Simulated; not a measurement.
# Dielectric response of BN (110) films, part 2 of 6

Wanted: ε of zincblende BN (110) by finite fields on slabs, and the band edges against the vacuum where run.

Plane-wave DFT, PBEsol, built-in PAW (the session's first sound run).

So far, gap on the k-mesh (eV): step 2 (relaxation, 10 atoms, units 5) 2.12.

## Step 3: Single point on the relaxed film, 10 atoms, units 5

The film was relaxed beforehand; a single point on the relaxed positions gives its levels and potential.

The input, input.yaml:

```yaml
crystal:
  lattice:
    - [2.55619101, 0.0, 0.0]
    - [0.0, 3.615, 0.0]
    - [0.0, 0.0, 23.112382028]
  atoms:
    - { symbol: B, position: [0.5, 0.5445391518, 0.3991286544] }
    - { symbol: "N", position: [0.0, 0.7279268119, 0.3898237111] }
    - { symbol: B, position: [0.0, -0.0055846889, 0.4427344485] }
    - { symbol: "N", position: [0.5, 0.2376666027, 0.4436837268] }
    - { symbol: B, position: [0.5, 0.495846286, 0.4999999999] }
    - { symbol: "N", position: [0.0, 0.7450579399, 0.4999999992] }
    - { symbol: B, position: [0.0, -0.0055846851, 0.557265552] }
    - { symbol: "N", position: [0.5, 0.2376666071, 0.5563162724] }
    - { symbol: B, position: [0.5, 0.5445391571, 0.600871346] }
    - { symbol: "N", position: [0.0, 0.7279268175, 0.6101762897] }
kpoints:
  mp_grid: { grid: [10, 8, 1] }
hamiltonian:
  xc: pbesol
scf:
  occupations: { method: fixed }
  convergence: { dr2_threshold: 1.0e-09 }
efield:
  axis: 3
  dipole_correction: true
  ramp_position: 0.97
  ramp_width: 0.06
output:
  eigenvalues: true
  write_potential: true
  write_density: true
  volumetric_format: npy
```

Started as:

```
> dft run input.yaml --threads 4 --pin off --max-ram 16384MiB --backend cpu --events-out ev --progress --plain --runs-dir out
```

Numbers of over 12 decimals in the logs are rounded to 6 here.

Output:

```text
[...]
Crystal: 10 atoms, lattice volume = 213.573 Å³
Basis set: ecut = 420 eV, 4189 PW (Γ)
Bands: 30, of which v1, the nominal top of the filled ones, is band 20 counted from 1 (19 counted from 0)
Symmetry: 2 space group operations
k-points: 30 of 80 (time reversal used)
[...]
SCF iter   1: F=—  HF=-2665.557088 eV  |F-HF|=—  |Δ(HF+E_count)|=         —  Δρ=6.20e-3  dr2=8.79e-2  ethr=1.77e-3  p=0.000 e·Å  D=3.25e-9 V/Å  ΔV_dip=-0.00 eV  dr2_dipole=7.03e-9  V_vac-E_F(+/−)=6.29/6.29 eV  ⟨swp⟩=5.8  Hψ=4323  notcnv=0  defer=239
[...]
SCF iter   9: F=-2665.532668 eV  HF=-2665.532668 eV  |F-HF|=2.16e-10  |Δ(HF+E_count)|=   2.10e-9  Δρ=3.46e-7  dr2=3.66e-10  ethr=2.50e-12  p=0.000 e·Å  D=1.78e-6 V/Å  ΔV_dip=-0.00 eV  dr2_dipole=5.49e-11  V_vac-E_F(+/−)=6.55/6.55 eV  ⟨swp⟩=18.9  Hψ=6114  notcnv=0
SCF 1 converged in 9 iterations: F = -2665.532668 eV  dr2 = 3.66e-10
[...]
SCF converged after 9 iterations
Free energy (F): -2665.532668 eV
[...]
Internal energy: -2665.532668 eV  (E = F + TS)
E sigma→0 (E₀):  -2665.532668 eV
Fermi energy:    -1.601579 eV
Dipole field:    D = -0.000008 V/Å  (p = -0.000009 e·Å, saw-weighted, corrected)
Work function:   Φ+ = 6.5549 eV   Φ− = 6.5547 eV
[...]
--- Band table (eV; the first three rows and the last of 30) ---
  k-point 0: bands = [... 16 lower, -3.2875, -2.4741, -2.2221, -1.7402, 2.6753, 3.8043, 3.9397, 4.7185, ... 6 higher]
  k-point 1: bands = [... 16 lower, -3.4099, -2.7211, -1.9933, -1.9800, 2.7353, 3.8004, 3.9441, 4.8668, ... 6 higher]
  k-point 2: bands = [... 16 lower, -3.7458, -3.3445, -2.4211, -1.7317, 2.7913, 3.5609, 4.3494, 5.3370, ... 6 higher]
  k-point 29: bands = [... 16 lower, -4.9690, -4.5609, -2.1954, -1.6016, 1.9475, 2.5831, 6.7572, 8.0774, ... 6 higher]
```

Elapsed: 7.9 s, on 4 threads of Arm Neoverse V1, shared host; peak memory 0.55 GiB; 30 s of CPU time.

This step gave:

| Quantity | Value |
| --- | --- |
| dipole along the normal | -9.28e-6 e·Å |
| electron affinity, upper face | 4.435 eV |

Running mean over 1.278 Å of the planar mean; the ramp of the sawtooth is left out. The electron's electrostatic potential energy less the highest filled level by z:

z (Å), electron's electrostatic potential energy less the highest filled level (eV) and a bar from the least value:
```
      3.5        6.6 ##############################
      4.0        6.6 ##############################
      4.5        6.6 ##############################
      5.0        6.6 ##############################
      5.5        6.6 ##############################
      6.0        6.6 ##############################
      6.5        6.5 ##############################
      7.0        6.5 ##############################
      7.5        6.2 #############################
      8.0        4.3 ##########################
      8.5       -1.6 ################
      9.0       -7.5 ######
      9.5      -10.5 #
     10.0      -10.9 
     10.5       -9.6 ##
     11.0       -9.1 ###
     11.5       -9.3 ###
     12.0       -9.2 ###
     12.5       -9.4 ###
     13.0      -10.7 
     13.5      -10.9 
     14.0       -8.3 ####
     14.5       -3.2 #############
     15.0        3.3 ########################
     15.5        6.0 #############################
     16.0        6.4 ##############################
     16.5        6.5 ##############################
     17.0        6.5 ##############################
     17.5        6.6 ##############################
     18.0        6.6 ##############################
     18.5        6.6 ##############################
     19.0        6.6 ##############################
     19.5        6.6 ##############################
     20.0        6.6 ##############################
```

The gap is 2.12 eV, with the valence edge 6.55 eV and the conduction edge 4.43 eV under the upper vacuum level.

## Step 4: Single point, 10 atoms, units 5, field 0.05 V/Å

A sawtooth potential applies the field, turning back in the middle of the vacuum. With the dipole correction the typed value is the field outside the slab. The induced dipole is small, so the SCF threshold is tight.

input.yaml, as its differences from that of step 3:

```diff
@@ -22,3 +22,3 @@
   occupations: { method: fixed }
-  convergence: { dr2_threshold: 1.0e-09 }
+  convergence: { dr2_threshold: 1.0e-10 }
 efield:
@@ -28,4 +28,4 @@
   ramp_width: 0.06
+  amplitude: 0.05
 output:
-  eigenvalues: true
   write_potential: true
```

Output:

```text
[...]
Crystal: 10 atoms, lattice volume = 213.573 Å³
Basis set: ecut = 420 eV, 4189 PW (Γ)
Bands: 30, of which v1, the nominal top of the filled ones, is band 20 counted from 1 (19 counted from 0)
Symmetry: 2 space group operations
k-points: 30 of 80 (time reversal used)
[...]
SCF iter   1: F=—  HF=-2671.698401 eV  |F-HF|=—  |Δ(HF+E_count)|=         —  Δρ=9.51e-2  dr2=1.82e1  ethr=3.10e-3  p=0.018 e·Å  D=1.54e-2 V/Å  ΔV_dip=-0.36 eV  dr2_dipole=1.04e-4  V_vac-E_F(+/−)=11.62/10.92 eV  ⟨swp⟩=5.5  Hψ=4631  notcnv=0  defer=240
[...]
SCF iter  12: F=-2665.533039 eV  HF=-2665.533039 eV  |F-HF|=9.91e-11  |Δ(HF+E_count)|=  9.88e-10  Δρ=3.19e-7  dr2=9.36e-11  ethr=1.00e-12  p=0.015 e·Å  D=1.26e-2 V/Å  ΔV_dip=-0.29 eV  dr2_dipole=3.92e-14  V_vac-E_F(+/−)=6.92/6.16 eV  ⟨swp⟩=19.6  Hψ=7098  notcnv=0
SCF 1 converged in 12 iterations: F = -2665.533039 eV  dr2 = 9.36e-11
[...]
SCF converged after 12 iterations
[...]
Free energy (F): -2665.533039 eV
[...]
Internal energy: -2665.533039 eV  (E = F + TS)
E sigma→0 (E₀):  -2665.533039 eV
Fermi energy:    -1.600769 eV
Dipole field:    D = 0.012569 V/Å  (p = 0.014835 e·Å, saw-weighted, corrected)
Work function:   not extracted (applied field tilts the vacuum); planar V_es + V_field profile in the machine report
[...]
--- Band table (eV; the first three rows and the last of 30) ---
  k-point 0: bands = [... 16 lower, -3.2877, -2.4741, -2.2229, -1.7396, 2.6749, 3.7843, 3.9532, 4.6707, ... 6 higher]
  k-point 1: bands = [... 16 lower, -3.4101, -2.7210, -2.0063, -1.9671, 2.7348, 3.7898, 3.9493, 4.8179, ... 6 higher]
  k-point 2: bands = [... 16 lower, -3.7459, -3.3444, -2.4217, -1.7312, 2.7904, 3.5606, 4.3464, 5.2879, ... 6 higher]
  k-point 29: bands = [... 16 lower, -4.9695, -4.5606, -2.1963, -1.6008, 1.9465, 2.5840, 6.7570, 8.0770, ... 6 higher]
```

It took 9 s on 4 threads; peak memory 0.53 GiB.

Numbers from this step:

| Quantity | Value |
| --- | --- |
| gap on the k-mesh | 2.118 eV |
| dipole along the normal | 0.01483 e·Å |

The dipole is 0.0148 e·Å, and the gap on the mesh 2.118 eV.

## Step 5: Single point, 10 atoms, units 5, field -0.05 V/Å

input.yaml, as its differences from that of step 4:

```diff
@@ -28,3 +28,3 @@
   ramp_width: 0.06
-  amplitude: 0.05
+  amplitude: -0.05
 output:
```

Output:

```text
[...]
Crystal: 10 atoms, lattice volume = 213.573 Å³
Basis set: ecut = 420 eV, 4189 PW (Γ)
Bands: 30, of which v1, the nominal top of the filled ones, is band 20 counted from 1 (19 counted from 0)
Symmetry: 2 space group operations
k-points: 30 of 80 (time reversal used)
[...]
k-point 0: bands = [... 16 lower, -3.2877, -2.4741, -2.2229, -1.7396, 2.6749, 3.7843, 3.9532, 4.6707, ... 6 higher]
  k-point 1: bands = [... 16 lower, -3.4101, -2.7210, -2.0063, -1.9671, 2.7348, 3.7898, 3.9493, 4.8179, ... 6 higher]
  k-point 2: bands = [... 16 lower, -3.7459, -3.3444, -2.4217, -1.7312, 2.7904, 3.5606, 4.3464, 5.2879, ... 6 higher]
  k-point 29: bands = [... 16 lower, -4.9695, -4.5606, -2.1963, -1.6008, 1.9465, 2.5840, 6.7570, 8.0770, ... 6 higher]
[key lines of the parts left out:]
SCF converged after 12 iterations
Free energy (F): -2665.533039 eV
Fermi energy:    -1.600769 eV
Dipole field:    D = -0.012569 V/Å  (p = -0.014835 e·Å, saw-weighted, corrected)
```

The job ended after 9.3 s (4 threads; peak memory 0.53 GiB; 36 s of CPU time).

The dipole is -0.0148 e·Å, and the gap on the mesh 2.118 eV.

## Step 6: Response with the atoms held, 10 atoms, units 5

This step: plane-wave DFT, PBEsol, built-in PAW; response to a field along the normal, atoms held.

The two fields give this film's response with the atoms held: the electronic part.

Numbers from this step:

| Item | Value |
| --- | --- |
| equivalent conductor thickness p/(ε₀AE) | 5.810 Å |
| distance between the outer atoms | 5.093 Å |
| thickness | 6.391 Å |

Local field over the applied field, running mean. From the potentials at -0.05 and 0.05 V/Å; running mean over 1.278 Å, taken twice. Table of local field over applied field by z:

```csv
z (Å),local field over applied field
4.04,1.000
4.48,1.000
4.91,0.999
5.20,0.999
5.63,0.996
6.07,0.989
6.50,0.971
6.93,0.928
7.22,0.875
7.66,0.752
8.09,0.584
8.52,0.405
8.96,0.264
9.39,0.186
9.68,0.170
10.11,0.174
10.54,0.185
10.98,0.189
11.41,0.190
11.70,0.190
12.13,0.189
12.57,0.185
13.00,0.174
13.43,0.170
13.72,0.186
14.16,0.264
14.59,0.405
15.02,0.584
15.46,0.752
15.89,0.875
16.18,0.928
16.61,0.971
17.05,0.989
17.48,0.996
17.91,0.999
18.20,0.999
18.63,1.000
19.07,1.000
```

The induced electron density oscillates, so the rows of the table below give means over windows of 0.5 Å about each position, cut where the curve ends. Its maxima inside the range that stand out by 2 % of the span (Å: e/Å³ per V/Å): 8.23: 0.00338, 9.10: 0.00173, 10.54: 0.00116, 11.85: 0.00128, 13.15: 0.00155, 14.30: -0.00117. Its minima: 8.81: 0.00117, 9.97: -0.00155, 11.27: -0.00128, 12.57: -0.00116, 14.01: -0.00173, 14.88: -0.00338.

Electrons, planar mean, per unit field. Induced electron density against z; means over each step:

z (Å), induced electron density (e/Å³ per V/Å) and a bar from the least value:
```
      4.5    0.00000 ###############
      5.0    0.00001 ###############
      5.5    0.00002 ################
      6.0    0.00007 ################
      6.5    0.00021 ################
      7.0    0.00062 ##################
      7.5    0.00160 #######################
      8.0    0.00297 ##############################
      8.5    0.00253 ############################
      9.0    0.00147 #######################
      9.5    0.00018 ################
     10.0   -0.00119 ##########
     10.5    0.00073 ###################
     11.0   -0.00025 ##############
     11.5   -0.00026 ##############
     12.0    0.00064 ###################
     12.5   -0.00083 ###########
     13.0    0.00087 ####################
     13.5    0.00039 #################
     14.0   -0.00145 ########
     14.5   -0.00210 #####
     15.0   -0.00314 
     15.5   -0.00193 ######
     16.0   -0.00077 ############
     16.5   -0.00027 ##############
     17.0   -0.00009 ###############
     17.5   -0.00003 ###############
     18.0   -0.00001 ###############
     18.5    0.00000 ###############
     19.0    0.00000 ###############
```

By hand: between -0.05 and 0.05 V/Å the dipole changes by 0.02967 e·Å, a slope of 0.2967 e·Å²/V. A perfect conductor of thickness t has p = ε₀AEt, so t = 180.95 × 0.2967 / 9.241 = 5.81 Å (e/ε₀ = 180.95 V·Å, A in Å²).

The induced dipole is that of a conductor 5.81 Å thick.

## Step 7: Relaxing in the field, 10 atoms, field 0.05 V/Å

This step: plane-wave DFT, PBEsol, built-in PAW.

Now the atoms may follow the field. A weak field makes forces of meV/Å to tens of meV/Å, so the force tolerance is set well below the usual one.

input.yaml, as its differences from that of step 5:

```diff
@@ -28,3 +28,6 @@
   ramp_width: 0.06
-  amplitude: -0.05
+  amplitude: 0.05
+relax:
+  f_tol: 0.0006
+  max_steps: 70
 output:
```

Output:

```text
[...]
Crystal: 10 atoms, lattice volume = 213.573 Å³
Basis set: ecut = 420 eV, 4189 PW (Γ), exchange–correlation on 36×50×320 points (8 copies of the dense FFT grid, shifted against one another)
Bands: 30, of which v1, the nominal top of the filled ones, is band 20 counted from 1 (19 counted from 0)
Symmetry: 2 space group operations
k-points: 30 of 80 (time reversal used)
[...]
SCF iter   1: F=—  HF=-2671.698430 eV  |F-HF|=—  |Δ(HF+E_count)|=         —  Δρ=9.51e-2  dr2=1.82e1  ethr=3.10e-3  p=0.018 e·Å  D=1.54e-2 V/Å  ΔV_dip=-0.36 eV  dr2_dipole=1.04e-4  V_vac-E_F(+/−)=11.62/10.92 eV  ⟨swp⟩=5.5  Hψ=4631  notcnv=0  defer=240
[...]
SCF iter  12: F=-2665.533045 eV  HF=-2665.533045 eV  |F-HF|=1.75e-10  |Δ(HF+E_count)|=   1.07e-9  Δρ=3.21e-7  dr2=9.45e-11  ethr=1.00e-12  p=0.015 e·Å  D=1.26e-2 V/Å  ΔV_dip=-0.29 eV  dr2_dipole=4.68e-14  V_vac-E_F(+/−)=6.92/6.16 eV  ⟨swp⟩=7.0  Hψ=5620  notcnv=0
SCF 1 converged in 12 iterations: F = -2665.533045 eV  dr2 = 9.45e-11
[...]
relax step   1: F+E_penalty+E_count = -2665.53304516 eV  Δ(F+E_penalty+E_count) = +0.000e0 eV  max|allowed force component| = 2.248e-2 eV/Å  Δτ_max = 0.0000 Å  (12 SCF iters, accepted)
[...]
SCF iter   7: F=-2665.533072 eV  HF=-2665.533072 eV  |F-HF|=3.18e-11  |Δ(HF+E_count)|=  1.79e-10  Δρ=1.23e-7  dr2=1.89e-11  ethr=1.00e-12  p=0.016 e·Å  D=1.33e-2 V/Å  ΔV_dip=-0.31 eV  dr2_dipole=7.43e-14  V_vac-E_F(+/−)=6.91/6.16 eV  ⟨swp⟩=8.4  Hψ=5057  notcnv=0
SCF 2 converged in 7 iterations: F = -2665.533072 eV  dr2 = 1.89e-11
relax step   2: F+E_penalty+E_count = -2665.53307211 eV  Δ(F+E_penalty+E_count) = -2.694e-5 eV  max|allowed force component| = 1.223e-2 eV/Å  Δτ_max = 0.0005 Å  (7 SCF iters, accepted)
SCF iter   1: F=—  HF=-2665.533195 eV  |F-HF|=—  |Δ(HF+E_count)|=         —  Δρ=1.18e-4  dr2=3.42e-5  ethr=1.18e-6  p=0.016 e·Å  D=1.33e-2 V/Å  ΔV_dip=-0.31 eV  dr2_dipole=6.03e-6  V_vac-E_F(+/−)=6.91/6.16 eV  ⟨swp⟩=2.6  Hψ=2001  notcnv=0  defer=240
[...]
SCF iter   7: F=-2665.533083 eV  HF=-2665.533083 eV  |F-HF|=4.27e-11  |Δ(HF+E_count)|=  2.23e-10  Δρ=1.68e-7  dr2=3.46e-11  ethr=1.00e-12  p=0.016 e·Å  D=1.39e-2 V/Å  ΔV_dip=-0.32 eV  dr2_dipole=3.76e-14  V_vac-E_F(+/−)=6.91/6.17 eV  ⟨swp⟩=8.5  Hψ=5169  notcnv=0
SCF 3 converged in 7 iterations: F = -2665.533083 eV  dr2 = 3.46e-11
relax step   3: F+E_penalty+E_count = -2665.53308264 eV  Δ(F+E_penalty+E_count) = -1.054e-5 eV  max|allowed force component| = 2.962e-3 eV/Å  Δτ_max = 0.0008 Å  (7 SCF iters, accepted)
[...]
relax step   4: F+E_penalty+E_count = -2665.53308323 eV  Δ(F+E_penalty+E_count) = -5.886e-7 eV  max|allowed force component| = 7.928e-4 eV/Å  Δτ_max = 0.0002 Å  (5 SCF iters, accepted)
SCF iter   1: F=—  HF=-2665.533083 eV  |F-HF|=—  |Δ(HF+E_count)|=         —  Δρ=1.99e-6  dr2=8.44e-9  ethr=2.27e-10  p=0.016 e·Å  D=1.39e-2 V/Å  ΔV_dip=-0.32 eV  dr2_dipole=1.06e-9  V_vac-E_F(+/−)=6.91/6.17 eV  ⟨swp⟩=3.2  Hψ=2346  notcnv=0  defer=223
[...]
SCF iter   4: F=-2665.533083 eV  HF=-2665.533083 eV  |F-HF|=2.73e-12  |Δ(HF+E_count)|=  4.09e-12  Δρ=1.19e-7  dr2=1.26e-11  ethr=1.00e-12  p=0.016 e·Å  D=1.39e-2 V/Å  ΔV_dip=-0.32 eV  dr2_dipole=2.91e-14  V_vac-E_F(+/−)=6.91/6.17 eV  ⟨swp⟩=8.3  Hψ=4964  notcnv=0
SCF 5 converged in 4 iterations: F = -2665.533083 eV  dr2 = 1.26e-11
relax step   5: F+E_penalty+E_count = -2665.53308325 eV  Δ(F+E_penalty+E_count) = -2.095e-8 eV  max|allowed force component| = 2.337e-4 eV/Å  Δτ_max = 0.0000 Å  (4 SCF iters, accepted)
NSCF: frozen V_eff on 30 k-points
[...]
SCF converged after 4 iterations
[...]
Free energy (F): -2665.533083 eV
[...]
Internal energy: -2665.533083 eV  (E = F + TS)
E sigma→0 (E₀):  -2665.533083 eV
Fermi energy:    -1.601277 eV
Dipole field:    D = 0.013856 V/Å  (p = 0.016354 e·Å, saw-weighted, corrected)
Work function:   not extracted (applied field tilts the vacuum); planar V_es + V_field profile in the machine report
[...]
--- Forces (eV/Å), atoms counted from 1 ---
  atom   1  B      0.00000000     0.00012751    -0.00007274
  atom   2  N      0.00000000    -0.00013383    -0.00006894
  atom   3  B      0.00000000    -0.00003669     0.00017274
  atom   4  N      0.00000000     0.00003738     0.00011093
  atom   5  B      0.00000000    -0.00002664    -0.00023364
  atom   6  N      0.00000000     0.00001806    -0.00002530
  atom   7  B      0.00000000     0.00004018     0.00012727
  atom   8  N      0.00000000    -0.00003314     0.00009589
  atom   9  B      0.00000000    -0.00007982    -0.00004208
  atom  10  N      0.00000000     0.00008693    -0.00006319
  max |Σ_I F_I| component: 9.35e-7 eV/Å
--- Band table (eV; the first three rows and the last of 30) ---
  k-point 0: bands = [... 16 lower, -3.2878, -2.4742, -2.2224, -1.7400, 2.6752, 3.7903, 3.9468, 4.6782, ... 6 higher]
  k-point 1: bands = [... 16 lower, -3.4103, -2.7211, -1.9996, -1.9737, 2.7352, 3.7937, 3.9452, 4.8251, ... 6 higher]
  k-point 2: bands = [... 16 lower, -3.7460, -3.3446, -2.4213, -1.7315, 2.7911, 3.5604, 4.3464, 5.2946, ... 6 higher]
  k-point 29: bands = [... 16 lower, -4.9690, -4.5609, -2.1958, -1.6013, 1.9471, 2.5831, 6.7575, 8.0769, ... 6 higher]
--- Relaxed structure (5 steps of the walk, 5 accepted, 0 SCFs on fresh bases) ---
  F+E_penalty+E_count = -2665.53308325 eV   max|allowed force component| = 2.337e-4 eV/Å
  atoms:
    - { symbol: B, position: [0.5, 0.544433, 0.399145] }
    - { symbol: N, position: [0.0, 0.727812, 0.389799] }
    - { symbol: B, position: [0.0, -0.00564646, 0.442751] }
    - { symbol: N, position: [0.5, 0.237597, 0.443678] }
    - { symbol: B, position: [0.5, 0.495841, 0.500016] }
    - { symbol: N, position: [0.0, 0.745059, 0.499984] }
    - { symbol: B, position: [0.0, -0.00551542, 0.557278] }
    - { symbol: N, position: [0.5, 0.237740, 0.556310] }
    - { symbol: B, position: [0.5, 0.544647, 0.600889] }
    - { symbol: N, position: [0.0, 0.728033, 0.610152] }
```

Elapsed: 21 s, on 4 threads; peak memory 0.51 GiB.

Hardly anything moved in the relaxation; the energy changed by under 0.2 meV an atom.

This step gave:

```yaml
gap_on_the_k_mesh: 2.120 eV
dipole_along_the_normal: 0.01635 e·Å
```

The relaxation took 5 steps and lowered the energy by 3.8e-5 eV; the largest force on the free atoms ends at 2.3e-4 eV/Å.

The dipole is 0.0164 e·Å, and the gap on the mesh 2.120 eV.

## Step 8: Relaxing in the field, 10 atoms, field -0.05 V/Å

The opposite sign, again from the field-free geometry; the difference of the two cancels what relaxes without a field.

input.yaml, as its differences from that of step 7:

```diff
@@ -28,3 +28,3 @@
   ramp_width: 0.06
-  amplitude: 0.05
+  amplitude: -0.05
 relax:
```

Output:

```text
[...]
Crystal: 10 atoms, lattice volume = 213.573 Å³
Basis set: ecut = 420 eV, 4189 PW (Γ), exchange–correlation on 36×50×320 points (8 copies of the dense FFT grid, shifted against one another)
Bands: 30, of which v1, the nominal top of the filled ones, is band 20 counted from 1 (19 counted from 0)
Symmetry: 2 space group operations
k-points: 30 of 80 (time reversal used)
[...]
- { symbol: B, position: [0.0, -0.00551541, 0.442722] }
    - { symbol: N, position: [0.5, 0.237740, 0.443690] }
    - { symbol: B, position: [0.5, 0.495841, 0.499984] }
    - { symbol: N, position: [0.0, 0.745059, 0.500016] }
    - { symbol: B, position: [0.0, -0.00564647, 0.557249] }
    - { symbol: N, position: [0.5, 0.237597, 0.556322] }
    - { symbol: B, position: [0.5, 0.544433, 0.600855] }
    - { symbol: N, position: [0.0, 0.727812, 0.610201] }
[key lines of the parts left out:]
SCF converged after 4 iterations
Free energy (F): -2665.533083 eV
Fermi energy:    -1.601277 eV
Dipole field:    D = -0.013856 V/Å  (p = -0.016354 e·Å, saw-weighted, corrected)
```

It took 21 s on 4 threads; peak memory 0.51 GiB; 82 s of CPU time.

No atom moved by 0.005 Å in the relaxation.

The relaxation took 5 steps and lowered the energy by 3.8e-5 eV; the largest force on the free atoms ends at 2.3e-4 eV/Å.

The dipole is -0.0164 e·Å, and the gap on the mesh 2.120 eV.

(Part 2 of 6 ends here.)

[Logs are printed without paths, hosts, clocks, repeated set-up lines and the standing remarks that a program may print on its own settings, such as how far it seeks lower states.]

[Hosts, paths, dates, database ids (printed as entryN), source tags and the programs' standing remarks are cut or masked in the printed files.]

[Maps of the electrostatic potential energy from the program leave out the sawtooth potential of an applied field or a dipole correction, so their vacuum need not be flat; planar profiles and work functions include it.]
